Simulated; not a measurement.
# Simulated STM of Rh(110)-(2x1)-Pb surface alloy, part 3 of 3

Wanted: filled- and empty-state images of Rh(110)-(2x1)-Pb surface alloy.

Plane-wave DFT, PBE, built-in PAW (the session's first sound run).

So far, work function, upper face (eV): step 2 (relaxation) 4.11; step 3 (band densities for the images) 4.11.

## 4. Another functional: hamiltonian.xc = "lda"

This step: plane-wave DFT, LDA, built-in PAW; Tersoff-Hamann images, but for the change named below.

The geometry is kept and the functional is LDA; other changes against the main runs: but for the change named below files.

Contents of input.yaml:

```yaml
crystal:
  lattice:
    - [3.8, 0.0, 0.0]
    - [0.0, 5.374011537, 0.0]
    - [0.0, 0.0, 22.738011537]
  atoms:
    - { symbol: Rh, position: [0.0, 0.0, 0.3738233656] }
    - { symbol: Rh, position: [0.0, 0.5, 0.3738233656] }
    - { symbol: Rh, position: [0.5, 0.25, 0.4329095738] }
    - { symbol: Rh, position: [0.5, 0.75, 0.4329095738] }
    - { symbol: Rh, position: [0.0, 0.0, 0.490626598] }
    - { symbol: Rh, position: [0.0, 0.5, 0.491735608] }
    - { symbol: Rh, position: [0.5, 0.2469208248, 0.5525428137] }
    - { symbol: Rh, position: [0.5, 0.7530791752, 0.5525428137] }
    - { symbol: Rh, position: [0.0, 0.0, 0.60919691] }
    - { symbol: Pb, position: [0.0, 0.5, 0.6322253086] }
kpoints:
  mp_grid: { grid: [16, 12, 1] }
hamiltonian:
  xc: lda
scf:
  occupations: { method: fermi_dirac, width: 0.05 }
  convergence: { dr2_threshold: 1.0e-09 }
  n_extra_bands: 22
efield:
  axis: 3
  dipole_correction: true
  ramp_position: 0.97
  ramp_width: 0.06
output:
  band_densities: [{ e_range: [-1.0, 0] }, { e_range: [0, 1.0] }]
  write_potential: true
  write_density: true
  volumetric_format: npy
```

Command:

```console
$ dft run input.yaml --threads 4 --pin off --max-ram 6144MiB --backend cpu --events-out ev --progress --plain --runs-dir out
```

Numbers of over 12 decimals in the logs are rounded to 6 here.

Output:

```text
[...]
Crystal: 10 atoms, lattice volume = 464.338 Å³
Basis set: ecut = 420 eV, 9031 PW (Γ)
Bands: 106, of which v1, the nominal top of the filled ones, is band 84 counted from 1 (83 counted from 0)
Symmetry: 4 space group operations
[...]
k-points: 63 of 192
[...]
SCF iter   1: F=—  HF=-68103.997128 eV  |F-HF|=—  |Δ(HF+E_count)|=         —  Δρ=1.25e-2  dr2=3.49e0  ethr=1.77e-3  p=0.085 e·Å  D=3.32e-2 V/Å  ΔV_dip=-0.75 eV  dr2_dipole=9.98e-1  V_vac-E_F(+/−)=3.93/4.69 eV  ⟨swp⟩=8.7  Hψ=32879  notcnv=0  defer=214
[...]
SCF iter  13: F=-68103.865810 eV  HF=-68103.865810 eV  |F-HF|=7.86e-10  |Δ(HF+E_count)|=   2.10e-9  Δρ=1.52e-7  dr2=2.27e-10  ethr=1.00e-12  p=0.067 e·Å  D=2.60e-2 V/Å  ΔV_dip=-0.59 eV  dr2_dipole=2.83e-11  V_vac-E_F(+/−)=4.44/5.04 eV  ⟨swp⟩=15.1  Hψ=22848  notcnv=0
SCF 1 converged in 13 iterations: F = -68103.865810 eV  dr2 = 2.27e-10
[...]
SCF converged after 13 iterations
Free energy (F): -68103.865810 eV
[...]
Internal energy: -68103.702877 eV  (E = F + TS)
E sigma→0 (E₀):  -68103.784344 eV
Entropy (-TS):   -0.162933 eV (-16.293 meV/atom)
Fermi energy:    3.332108 eV
Dipole field:    D = 0.026017 V/Å  (p = 0.066763 e·Å, saw-weighted, corrected)
Work function:   Φ+ = 4.4448 eV   Φ− = 5.0364 eV
[...]
--- Band table (eV; the first three rows and the last of 63) ---
  k-point 0: bands = [... 80 lower, 3.3294, 3.3415, 3.3670, 3.5624, 3.6198, 3.7287, 3.9797, 4.1118, ... 18 higher]
  k-point 1: bands = [... 80 lower, 3.2894, 3.3210, 3.4261, 3.5811, 3.6158, 3.6699, 3.9758, 4.0731, ... 18 higher]
  k-point 2: bands = [... 80 lower, 3.2438, 3.3373, 3.4502, 3.4623, 3.5836, 3.7088, 3.8637, 4.0637, ... 18 higher]
  k-point 62: bands = [... 80 lower, 2.6087, 2.7210, 3.0446, 3.0470, 3.1557, 3.2261, 3.4644, 4.1188, ... 18 higher]
--- Band densities, each state counted as filled ---
  window                                       electrons  max residual (eV)  cut levels
  e_range: [-1, 0]                             16.593750             4.9e-6           0
  e_range: [0, 1]                              13.343750             4.7e-4           0
```

Run time: 2 min. Hardware: 4 threads of Arm Neoverse V2, shared host; peak memory 3.4 GiB; 8.1 min of CPU time.

Numbers from this step:

| Property | Result |
| --- | --- |
| energy at zero smearing | -68103.7843 eV |
| work function, upper face | 4.445 eV |
| work function, lower face | 5.036 eV |
| dipole along the normal | 0.06676 e·Å |
| decay constant at -1 V | 1.196 Å⁻¹ |
| decay constant at +1 V | 1.129 Å⁻¹ |
| step between the vacuum levels | -0.5916 eV |

Tip height over the top atom over a1 and a2. Constant current at the density 1.807e-04 e/Å^3, sample bias -1 V.

Ten even steps from '0' (2.81 Å) to '9' (3.22 Å):
```
555444332110000001123344455
555444322110000001122344455
555544332110000001123344555
665554432110000001123445556
766665443211000011234456666
887776544321100112344567778
998887654432111123445678889
999988765432211223456788999
999988765433222233456788999
999988765432211223456788999
998887654432111123445678889
887776544321100112344567778
766665443211000011234456666
665554432110000001123445556
555544332110000001123344555
555444322110000001122344455
555444332110000001123344455
555444332110000001123344455
```
Columns: a1 from 0 to 0.963; rows upwards: a2 from 0 to 0.944.

Tip height over the top atom over a1 and a2. Constant current at the density 2.332e-04 e/Å^3, sample bias +1 V.

Ten even steps from '0' (2.84 Å) to '9' (3.18 Å):
```
665554432211000011223445556
555554432210000001223445555
555554332110000001123345555
666554432110000001123445566
766655433210000001233455666
877766543221000012234566777
988877654322111122345677888
999987765432111123456778999
999988765432211223456788999
999987765432111123456778999
988877654322111122345677888
877766543221000012234566777
766655433210000001233455666
666554432110000001123445566
555554332110000001123345555
555554432210000001223445555
665554432211000011223445556
665554432211000011223445556
```
Columns: a1 from 0 to 0.963; rows upwards: a2 from 0 to 0.944.

The work function comes to 4.44 eV, +0.33 eV from the first level.

## 5. Another functional: hamiltonian.xc = "r2scan"

This step: plane-wave DFT, r2SCAN, built-in PAW; Tersoff-Hamann images, but for the change named below.

The geometry is kept and the functional is r2SCAN; other changes against the main runs: but for the change named below files and cutoff 420 → 500.

input.yaml, as its differences from that of step 4:

```diff
@@ -19,3 +19,3 @@
 hamiltonian:
-  xc: lda
+  xc: r2scan
 scf:
```

Output:

```text
[...]
Crystal: 10 atoms, lattice volume = 464.338 Å³
Basis set: ecut = 500 eV, 11705 PW (Γ), exchange–correlation on 120×160×720 points (64 copies of the dense FFT grid, shifted against one another)
Bands: 106, of which v1, the nominal top of the filled ones, is band 84 counted from 1 (83 counted from 0)
Symmetry: 4 space group operations
[...]
k-points: 63 of 192
[...]
SCF iter   1: F=—  HF=-69653.271753 eV  |F-HF|=—  |Δ(HF+E_count)|=         —  Δρ=1.10e-2  dr2=2.22e0  dr2_τ=1.04e-1  ethr=1.77e-3  p=0.085 e·Å  D=3.32e-2 V/Å  ΔV_dip=-0.75 eV  dr2_dipole=6.70e-1  V_vac-E_F(+/−)=3.92/4.67 eV  ⟨swp⟩=8.4  Hψ=30680  notcnv=0  defer=229
[...]
SCF iter  18: F=-69653.335867 eV  HF=-69653.335867 eV  |F-HF|=3.93e-10  |Δ(HF+E_count)|=  5.82e-11  Δρ=7.45e-8  dr2=1.40e-10  dr2_τ=1.92e-12  ethr=1.00e-12  p=0.048 e·Å  D=1.87e-2 V/Å  ΔV_dip=-0.43 eV  dr2_dipole=7.20e-12  V_vac-E_F(+/−)=4.18/4.61 eV  ⟨swp⟩=5.0  Hψ=10312  notcnv=0
SCF 1 converged in 18 iterations: F = -69653.335867 eV  dr2 = 1.40e-10
[...]
SCF converged after 18 iterations
an eigenvalue changed by more than its tolerance at an iteration that met the thresholds in force, so the SCF went on 2 times, its first undamped step at iteration 14: the last check found none over its tolerance
Free energy (F): -69653.335867 eV
[...]
Internal energy: -69653.183740 eV  (E = F + TS)
E sigma→0 (E₀):  -69653.259803 eV
Entropy (-TS):   -0.152127 eV (-15.213 meV/atom)
Fermi energy:    3.617902 eV
Dipole field:    D = 0.018707 V/Å  (p = 0.048003 e·Å, saw-weighted, corrected)
Work function:   Φ+ = 4.1809 eV   Φ− = 4.6062 eV
[...]
--- Band table (eV; the first three rows and the last of 63) ---
  k-point 0: bands = [... 80 lower, 3.5928, 3.6466, 3.6492, 3.8622, 3.8984, 4.0126, 4.3069, 4.4483, ... 18 higher]
  k-point 1: bands = [... 80 lower, 3.5891, 3.6356, 3.6821, 3.8283, 3.9428, 3.9429, 4.3082, 4.4072, ... 18 higher]
  k-point 2: bands = [... 80 lower, 3.5177, 3.6493, 3.6996, 3.7269, 3.8493, 4.0263, 4.1989, 4.4018, ... 18 higher]
  k-point 62: bands = [... 80 lower, 2.8825, 2.9922, 3.3090, 3.3194, 3.4078, 3.5244, 3.7894, 4.4962, ... 18 higher]
--- Band densities, each state counted as filled ---
  window                                       electrons  max residual (eV)  cut levels
  e_range: [-1, 0]                             16.052083             3.2e-6           0
  e_range: [0, 1]                              12.989583             4.0e-4           0
```

Run time: 5.1 min. Hardware: 4 threads; peak memory 4.9 GiB.

Numbers from this step:

* energy at zero smearing: -69653.2598 eV
* work function, upper face: 4.181 eV
* work function, lower face: 4.606 eV
* dipole along the normal: 0.04800 e·Å
* decay constant at -1 V: 1.184 Å⁻¹
* decay constant at +1 V: 1.109 Å⁻¹
* step between the vacuum levels: -0.4254 eV

Tip height over the top atom over a1 and a2. Constant current at the density 1.724e-04 e/Å^3, sample bias -1 V.

Ten even steps from '_' (2.80 Å) to '@' (3.23 Å):
```
++++========----::::......__________......::::----========++
++++========----::::....______________....::::----========++
++++++======----::::....______________....::::----======++++
++++++++======----::....______________....::----======++++++
********++++====--::::..______________..::::--====++++******
######******++====--::::..__________..::::--====++******####
%%%%%%######**++++==--::::....__....::::--==++++**######%%%%
@@@@@@%%%%####**++++==--::::......::::--==++++**####%%%%@@@@
@@@@@@@@%%%%####**++==----::::..::::----==++**####%%%%@@@@@@
@@@@@@@@@@%%%%##**++====--::::::::::--====++**##%%%%@@@@@@@@
@@@@@@@@%%%%####**++==----::::..::::----==++**####%%%%@@@@@@
@@@@@@%%%%####**++++==--::::......::::--==++++**####%%%%@@@@
%%%%%%######**++++==--::::....__....::::--==++++**######%%%%
######******++====--::::..__________..::::--====++******####
********++++====--::::..______________..::::--====++++******
++++++++======----::....______________....::----======++++++
++++++======----::::....______________....::::----======++++
++++========----::::....______________....::::----========++
++++========----::::......__________......::::----========++
++++========----::::......__________......::::----========++
```
Columns: a1 from 0 to 0.967; rows upwards: a2 from 0 to 0.95.

Tip height over the top atom over a1 and a2. Constant current at the density 2.310e-04 e/Å^3, sample bias +1 V.

Ten even steps from '0' (2.85 Å) to '9' (3.19 Å):
```
555444332211000000011223344455
554444332211000000011223344445
555444332211000000011223344455
555544332211000000011223344555
666555433221000000012233455566
777665544322110001122344556677
888776654432211111223445667788
998887765443221112234456778889
999988776543322222334567788999
999998776544322222344567789999
999988776543322222334567788999
998887765443221112234456778889
888776654432211111223445667788
777665544322110001122344556677
666555433221000000012233455566
555544332211000000011223344555
555444332211000000011223344455
554444332211000000011223344445
555444332211000000011223344455
555444332211000000011223344455
```
Columns: a1 from 0 to 0.967; rows upwards: a2 from 0 to 0.95.

The work function comes to 4.18 eV, +0.07 eV from the first level.

## 6. The same run with other settings

This step: plane-wave DFT, PBE, built-in PAW; Tersoff-Hamann images.

A run with a changed input: it repeats the earlier run that gave the images with kpoints.mp_grid.grid from [16, 12, 1] to [4, 3, 1]; its output block differs too.

input.yaml, as its differences from that of step 5:

```diff
@@ -17,5 +17,5 @@
 kpoints:
-  mp_grid: { grid: [16, 12, 1] }
+  mp_grid: { grid: [4, 3, 1] }
 hamiltonian:
-  xc: r2scan
+  xc: pbe
 scf:
```

Output:

```text
[...]
Crystal: 10 atoms, lattice volume = 464.338 Å³
Basis set: ecut = 420 eV, 9031 PW (Γ)
Bands: 106, of which v1, the nominal top of the filled ones, is band 84 counted from 1 (83 counted from 0)
Symmetry: 4 space group operations
[...]
k-points: 6 of 12
[...]
SCF iter   1: F=—  HF=-69527.832314 eV  |F-HF|=—  |Δ(HF+E_count)|=         —  Δρ=1.02e-2  dr2=2.62e0  ethr=1.77e-3  p=0.085 e·Å  D=3.32e-2 V/Å  ΔV_dip=-0.75 eV  dr2_dipole=8.15e-1  V_vac-E_F(+/−)=3.72/4.47 eV  ⟨swp⟩=8.2  Hψ=2930  notcnv=0  defer=18
[...]
SCF iter  13: F=-69527.784598 eV  HF=-69527.784598 eV  |F-HF|=1.75e-9  |Δ(HF+E_count)|=   5.69e-9  Δρ=3.27e-7  dr2=8.30e-10  ethr=1.00e-12  p=0.059 e·Å  D=2.28e-2 V/Å  ΔV_dip=-0.52 eV  dr2_dipole=4.13e-12  V_vac-E_F(+/−)=4.11/4.62 eV  ⟨swp⟩=16.0  Hψ=2419  notcnv=0
SCF 1 converged in 13 iterations: F = -69527.784598 eV  dr2 = 8.30e-10
[...]
SCF converged after 13 iterations
Free energy (F): -69527.784598 eV
[...]
Internal energy: -69527.607736 eV  (E = F + TS)
E sigma→0 (E₀):  -69527.696167 eV
Entropy (-TS):   -0.176862 eV (-17.686 meV/atom)
Fermi energy:    3.692179 eV
Dipole field:    D = 0.022801 V/Å  (p = 0.058509 e·Å, saw-weighted, corrected)
Work function:   Φ+ = 4.1054 eV   Φ− = 4.6239 eV
[...]
--- Band table (eV; the first three rows and the last of 6) ---
  k-point 0: bands = [... 80 lower, 3.7061, 3.7088, 3.7249, 3.9448, 3.9924, 4.1054, 4.3556, 4.4974, ... 18 higher]
  k-point 1: bands = [... 80 lower, 3.3932, 3.4369, 3.5669, 3.6816, 3.8551, 3.9176, 4.0299, 4.0427, ... 18 higher]
  k-point 2: bands = [... 80 lower, 3.4766, 3.4874, 3.6336, 3.6853, 3.7789, 4.2554, 4.3238, 4.4114, ... 18 higher]
  k-point 5: bands = [... 80 lower, 3.1606, 3.2346, 3.4786, 3.5321, 3.6119, 3.6447, 3.8874, 4.0589, ... 18 higher]
--- Band densities, each state counted as filled ---
  window                                       electrons  max residual (eV)  cut levels
  e_range: [-1, 0]                             16.333333             4.6e-6           0
  e_range: [0, 1]                              13.000000             2.5e-4           0
```

Run time: 9.8 s. Hardware: 4 threads; peak memory 1.3 GiB; 38 s of CPU time.

```
                                  quantity  this run  earlier run  difference
            work function, upper face (eV)     4.105        4.111     -0.0059
            work function, lower face (eV)     4.624        4.650      -0.027
             dipole along the normal (e·Å)   0.05851      0.06084     -0.0023
              decay constant at -1 V (Å⁻¹)     1.140        1.145     -0.0045
corrugation at -1 V, setpoint from 3 Å (Å)    0.4156       0.4533      -0.038
              decay constant at +1 V (Å⁻¹)     1.064        1.075      -0.011
corrugation at +1 V, setpoint from 3 Å (Å)    0.4566       0.3796       0.077
```

What moves beyond 0.01 in its unit (for the dipole 0.5 % and 5e-5 e·Å, for corrugations under 0.1 Å a tenth of their size): corrugation at +1 V, setpoint from 3 Å (+0.077 Å), dipole along the normal (-0.00233 e·Å), corrugation at -1 V, setpoint from 3 Å (-0.0377 Å), work function, lower face (-0.0266 eV) and decay constant at +1 V (-0.0108 Å⁻¹).

The change shows in the results, which are not taken further.

## 7. The same run with other settings

An input spoilt on purpose, to show how the run answers: it repeats the earlier run that gave the images with efield.ramp_width from 0.06 to 0.9, and scf.max_iter set to 60; its output block differs too.

input.yaml, as its differences from that of step 6:

```diff
@@ -17,3 +17,3 @@
 kpoints:
-  mp_grid: { grid: [4, 3, 1] }
+  mp_grid: { grid: [16, 12, 1] }
 hamiltonian:
@@ -24,2 +24,3 @@
   n_extra_bands: 22
+  max_iter: 60
 efield:
@@ -28,3 +29,3 @@
   ramp_position: 0.97
-  ramp_width: 0.06
+  ramp_width: 0.9
 output:
```

Output:

```text
scf.n_extra_bands = 22 over 84 filled bands (N_el = 167.0): the run solves 106 bands
Engine: dft, aarch64-unknown-linux-gnu
Pseudopotentials: kind: paw
Pseudopotential: Rh, paw, valence charge 17, recommended cutoff 420 eV (normal), Rh.paw
Pseudopotential: Pb, paw, valence charge 14, recommended cutoff 420 eV (normal), Pb.paw
Functional definition: PBE
  parameter kappa = 0.804
  parameter beta = 0.066725
  exchange = pbe_x(kappa = kappa, mu = beta*pi^2/3)
  correlation = pbe_c(beta = beta)
Crystal: 10 atoms, lattice volume = 464.338 Å³
Basis set: ecut = 420 eV, 9031 PW (Γ)
Bands: 106, of which v1, the nominal top of the filled ones, is band 84 counted from 1 (83 counted from 0)
Symmetry: 4 space group operations
Space group: Pmm2 (ITA 25), of the structure as read, at distance tolerance 7.7e-5 Å
k-points: 63 of 192
Non-local potential: Rh, projectors of the file, l = 0: 3, l = 1: 2, l = 2: 2, l = 3: 1
Non-local potential: Pb, projectors of the file, l = 0: 2, l = 1: 2, l = 2: 2, l = 3: 2
PAW form: soft (Blöchl's): semilocal exchange-correlation on the pseudo side does not see the compensation charge
PAW one-centre angular grid: Rh, 590 points (default); XC on 64 Gauss nodes
PAW one-centre angular grid: Pb, 590 points (default); XC on 64 Gauss nodes
Initial density: superposition of atomic densities (neutral atoms: chi_scale 0, normalization atom), corrected by the library's trained network
Initial wavefunctions: pseudopotential atomic-orbital guess
Functional: x = pbe(κ = 0.804, μ = 0.219515), c = pbe(β = 0.066725)
Error: efield: ion 0 (Rh) at fractional coordinate 0.3738 along the field axis lies inside the sawtooth ramp with 2 of the planes that the density is read on at each end, [0.9575, 0.8825] — the ramp must sit in vacuum (an ion there feels the fictitious reversed slope); set or move the ramp (efield.ramp_position / ramp_width) or move the geometry
```

Run time: 0.4 s. Hardware: 4 threads; peak memory 1.3 GiB.

The input was rejected at the start.

The program's message: “Error: efield: ion 0 (Rh) at fractional coordinate 0.3738 along the field axis lies inside the sawtooth ramp with 2 of the planes that the density is read on at each end, [0.9575, 0.8825] — the ramp m …”

The fault put into the input: a ramp so wide that it reaches the atoms.

## 8. What came out

* work function: 4.11 eV
* filled states, sample bias -0.3 V, setpoint the mean density at 3 Å: corrugation 0.67 Å, highest over Pb
* filled states, sample bias -0.3 V, setpoint the mean density at 4.5 Å: corrugation 0.36 Å, highest over Pb
* filled states, sample bias -1 V, setpoint the mean density at 3 Å: corrugation 0.45 Å, highest over Pb
* filled states, sample bias -1 V, setpoint the mean density at 4.5 Å: corrugation 0.22 Å, highest over Pb
* filled states, sample bias -2 V, setpoint the mean density at 3 Å: corrugation 0.57 Å, highest over Pb
* filled states, sample bias -2 V, setpoint the mean density at 4.5 Å: corrugation 0.28 Å, highest over Pb
* empty states, sample bias +0.3 V, setpoint the mean density at 3 Å: corrugation 0.68 Å, highest over Pb
* empty states, sample bias +0.3 V, setpoint the mean density at 4.5 Å: corrugation 0.43 Å, highest over Pb
* empty states, sample bias +1 V, setpoint the mean density at 3 Å: corrugation 0.38 Å, highest over Pb
* empty states, sample bias +1 V, setpoint the mean density at 4.5 Å: corrugation 0.13 Å, highest over Pb
* empty states, sample bias +2 V, setpoint the mean density at 3 Å: corrugation 0.77 Å, highest over Pb
* empty states, sample bias +2 V, setpoint the mean density at 4.5 Å: corrugation 0.41 Å, highest over Pb

**Reading.** The bright spots lie over Pb in the filled states and over Pb in the empty states, with corrugations from 0.13 to 0.77 Å. Between 3 and 5 Å the density falls as exp(−2κz) with κ from 0.90 to 1.18 Å⁻¹, so the current drops by a factor of 6.0 to 11 per ångström. The Tersoff-Hamann model takes an s-wave tip and leaves out forces between tip and sample. The in-plane cell was held at the value typed in, not relaxed. Spin-orbit coupling is left out, which matters for the bands of elements this heavy.

[Logs are printed without paths, hosts, clocks, repeated set-up lines and the standing remarks that a program may print on its own settings, such as how far it seeks lower states.]

[Hosts, paths, dates, database ids (printed as entryN), source tags and the programs' standing remarks are cut or masked in the printed files.]
